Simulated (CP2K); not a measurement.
# Core excitations of borohydride, part 3 of 3

Where do the core excitations of borohydride lie (B K edge), and which settings decide that?

CP2K 2026.2; core excitations of borohydride by linear-response TDDFT with core-valence separation.

So far. Step 10 (Full TDDFT, B K edge): Against PBEh(45%) in aug-cc-pVTZ, the leading lines stay where they were. Step 11 (Scalar relativity, B K edge): Against PBEh(45%) in aug-cc-pVTZ, the leading line moves by +0.04 eV, to 184.83 eV.

**12. Another input, B K edge**

Level of this step: core excitations by linear-response TDDFT with core-valence separation, all-electron GAPW, PBEh(45%) (CP2K).

In this try the input is made faulty on purpose, to show what that does.

The input, run.inp:

```
&GLOBAL
  PROJECT mol
  RUN_TYPE ENERGY
  PRINT_LEVEL LOW
  PREFERRED_DIAG_LIBRARY SCALAPACK
&END GLOBAL
&FORCE_EVAL
  &DFT
    BASIS_SET_FILE_NAME EMSL_BASIS_SETS
    POTENTIAL_FILE_NAME POTENTIAL
    AUTO_BASIS RI_XAS MEDIUM
    CHARGE -1
    &MGRID
      CUTOFF 300
      REL_CUTOFF 50
      NGRIDS 5
    &END MGRID
    &QS
      METHOD GAPW
    &END QS
    &POISSON
      PERIODIC NONE
      PSOLVER WAVELET
    &END POISSON
    &SCF
      SCF_GUESS ATOMIC
      EPS_SCF 1.0E-07
      MAX_SCF 3
    &END SCF
    &XC
      &XC_FUNCTIONAL
        &HYB_GGA_XC_PBEH
          _BETA 0.45
        &END HYB_GGA_XC_PBEH
      &END XC_FUNCTIONAL
      &HF
        FRACTION 0.45
        &MEMORY
          MAX_MEMORY 3600
        &END MEMORY
      &END HF
    &END XC
    &XAS_TDP
      &DONOR_STATES
        DEFINE_EXCITED BY_INDEX
        ATOM_LIST 1
        STATE_TYPES 1s
        N_SEARCH 1
        LOCALIZE
      &END DONOR_STATES
      TAMM_DANCOFF T
      N_EXCITED 30
      GRID B 150 200
      &KERNEL
        RI_REGION 3
        &XC_FUNCTIONAL
          &HYB_GGA_XC_PBEH
            _BETA 0.45
          &END HYB_GGA_XC_PBEH
        &END XC_FUNCTIONAL
        &EXACT_EXCHANGE
          FRACTION 0.45
        &END EXACT_EXCHANGE
      &END KERNEL
    &END XAS_TDP
    &LOCALIZE
    &END LOCALIZE
  &END DFT
  &SUBSYS
    &CELL
      ABC 10 10 10
      PERIODIC NONE
    &END CELL
    &TOPOLOGY
      &CENTER_COORDINATES
      &END CENTER_COORDINATES
    &END TOPOLOGY
    &COORD
      B    -0.000001    0.000002   -0.000004
      H    -0.790343   -0.834348   -0.466989
      H     0.167906   -0.220977    1.209053
      H    -0.465082    1.140007   -0.151342
      H     1.087520   -0.084684   -0.590719
    &END COORD
    &KIND B
      BASIS_SET aug-cc-pVTZ
      POTENTIAL ALL
    &END KIND
    &KIND H
      BASIS_SET aug-cc-pVTZ
      POTENTIAL ALL
    &END KIND
  &END SUBSYS
&END FORCE_EVAL
```

Started as:

```
> OMP_NUM_THREADS=2 cp2k.psmp -i run.inp -o run.out
```

Numbers of over 12 decimals in the logs are rounded to 6 here.

The log of the run:

```text
[banner, memory and clock lines left out]
 [... set-up lines ...]
 [... banner ...]
 TOTAL NUMBERS AND MAXIMUM NUMBERS
  Total number of            - Atomic kinds:                                   2
                             - Atoms:                                          5
                             - Shell sets:                                    49
                             - Shells:                                        50
                             - Primitive Cartesian functions:                 66
                             - Cartesian basis functions:                    155
                             - Spherical basis functions:                    138
  Maximum angular momentum of the orbital basis functions:                     3
 SCF PARAMETERS         Density guess:                                    ATOMIC
                        max_scf:                                               3
                        max_scf_history:                                       0
                        max_diis:                                              4
                        eps_scf:                                        1.00E-07
                        eps_scf_history:                                0.00E+00
                        eps_diis:                                       1.00E-01
                        eps_eigval:                                     1.00E-05
                        level_shift [a.u.]:                             0.000000
                        Mixing method:                           DIRECT_P_MIXING
                        No outer SCF
 Extrapolation method: initial_guess
 Number of electrons:                                                         10
 Number of occupied orbitals:                                                  5
 Number of molecular orbitals:                                                 5
 Number of orbital functions:                                                138
 Number of independent orbital functions:                                    138
 SCF WAVEFUNCTION OPTIMIZATION
  Step     Update method      Time    Convergence         Total energy    Change
     1 P_Mix/Diag. 0.40E+00    3.5     0.46211680       -28.9091707720 -2.89E+01
     2 P_Mix/Diag. 0.40E+00    0.9     0.33047237       -28.1907515605  7.18E-01
     3 P_Mix/Diag. 0.40E+00    0.9     0.23090787       -27.7869616887  4.04E-01
  Leaving inner SCF loop after reaching     3 steps.
  Electronic density on regular grids:         -8.1973083727        1.8026916273
  Core density on regular grids:                9.0000000000       -0.0000000000
  Hard and soft densities (Lebedev):          -57.4716738897      -55.6689822763
  Total Rho_soft + Rho1_hard - Rho1_soft       -9.9999999861
  Total charge density (r-space):              -0.9999999861
  Total Rho_soft + Rho0_soft (g-space):        -1.0000000198
  Overlap energy of the core charge distribution:               7.92177e-06
  Self energy of the core charge distribution:                -21.894234
  Core Hamiltonian energy:                                     -5.080563
  Hartree energy:                                               9.911193
  Exchange-correlation energy:                                 -1.586542
  Hartree-Fock Exchange energy:                                -2.488237
  GAPW| Exc from hard and soft atomic rho1:                    -1.643913
  GAPW| local Eh = 1 center integrals:                         -5.004672
  Total energy:                                               -27.786962
 *******************************************************************************
 *   ___                                                                       *
 *  /   \                                                                      *
 * [ABORT]                                                                     *
 *  \___/     SCF run NOT converged. To continue the calculation regardless,   *
 *    |             please set the keyword IGNORE_CONVERGENCE_FAILURE.         *
 *  O/|                                                                        *
 * /| |                                                                        *
 * / \                                                            qs_scf.F:702 *
 *******************************************************************************
```

Wall time 6.5 s (2 threads of Arm Neoverse V2, shared host); peak memory 1 GiB.

The run stopped without converging, so none of its numbers is a property of the system.

The fault put into the input: the SCF is cut at three steps.

**13. The B K edge level by level**

| level | exact exchange (%) | B1 (eV) |
| --- | --- | --- |
| PBE0 | 25 | 179.30 |
| PBEh(45%) | 45 | 184.79 |
| BHandHLYP | 50 | 186.73 |
| PBEh(45%) + GW2X | 45 | 190.20 |
| BHandHLYP + GW2X | 50 | 190.10 |

Leading lines.

**14. What came out**

| Property | Result |
| --- | --- |
| B 1s ionisation energy, PBEh(45%) + GW2X | B1 187.59 eV |
| B K edge, leading lines, PBEh(45%) + GW2X | B1 190.20 eV |

What this shows: ZORA raises the B K line by 0.04 eV in this basis. With GW2X the ionisation energy of B1 follows the functional less (187.59 and 187.65 eV) than the term value does (-2.61 and -2.45 eV). At the B K edge the leading line of B1 moves from 179.3 eV (PBE0) to 186.7 eV (BHandHLYP); with GW2X it lies at 190.2 eV (PBEh(45%)) and 190.1 eV (BHandHLYP). Lines are vertical, at one geometry, with no vibrational structure. GW2X ionisation energies and lines can be off by 1 to 2 eV either way, and a good line position may hide errors that cancel. These values hold no scalar relativity. Rydberg lines, and the discretised continuum above threshold, depend on the basis and the box. The ion (charge -1) is isolated, with no counter-ion or solvent. In an isolated anion many lines lie above the ionisation threshold and are held only by the finite basis.

[Banner, clock and machine lines of the logs are left out without a mark of their own.]

[Logs are printed without paths, hosts, clocks, repeated set-up lines and the standing remarks that a program may print on its own settings, such as how far it seeks lower states.]

[Hosts, paths, dates, database ids (printed as entryN), source tags and the programs' standing remarks are cut or masked in the printed files.]
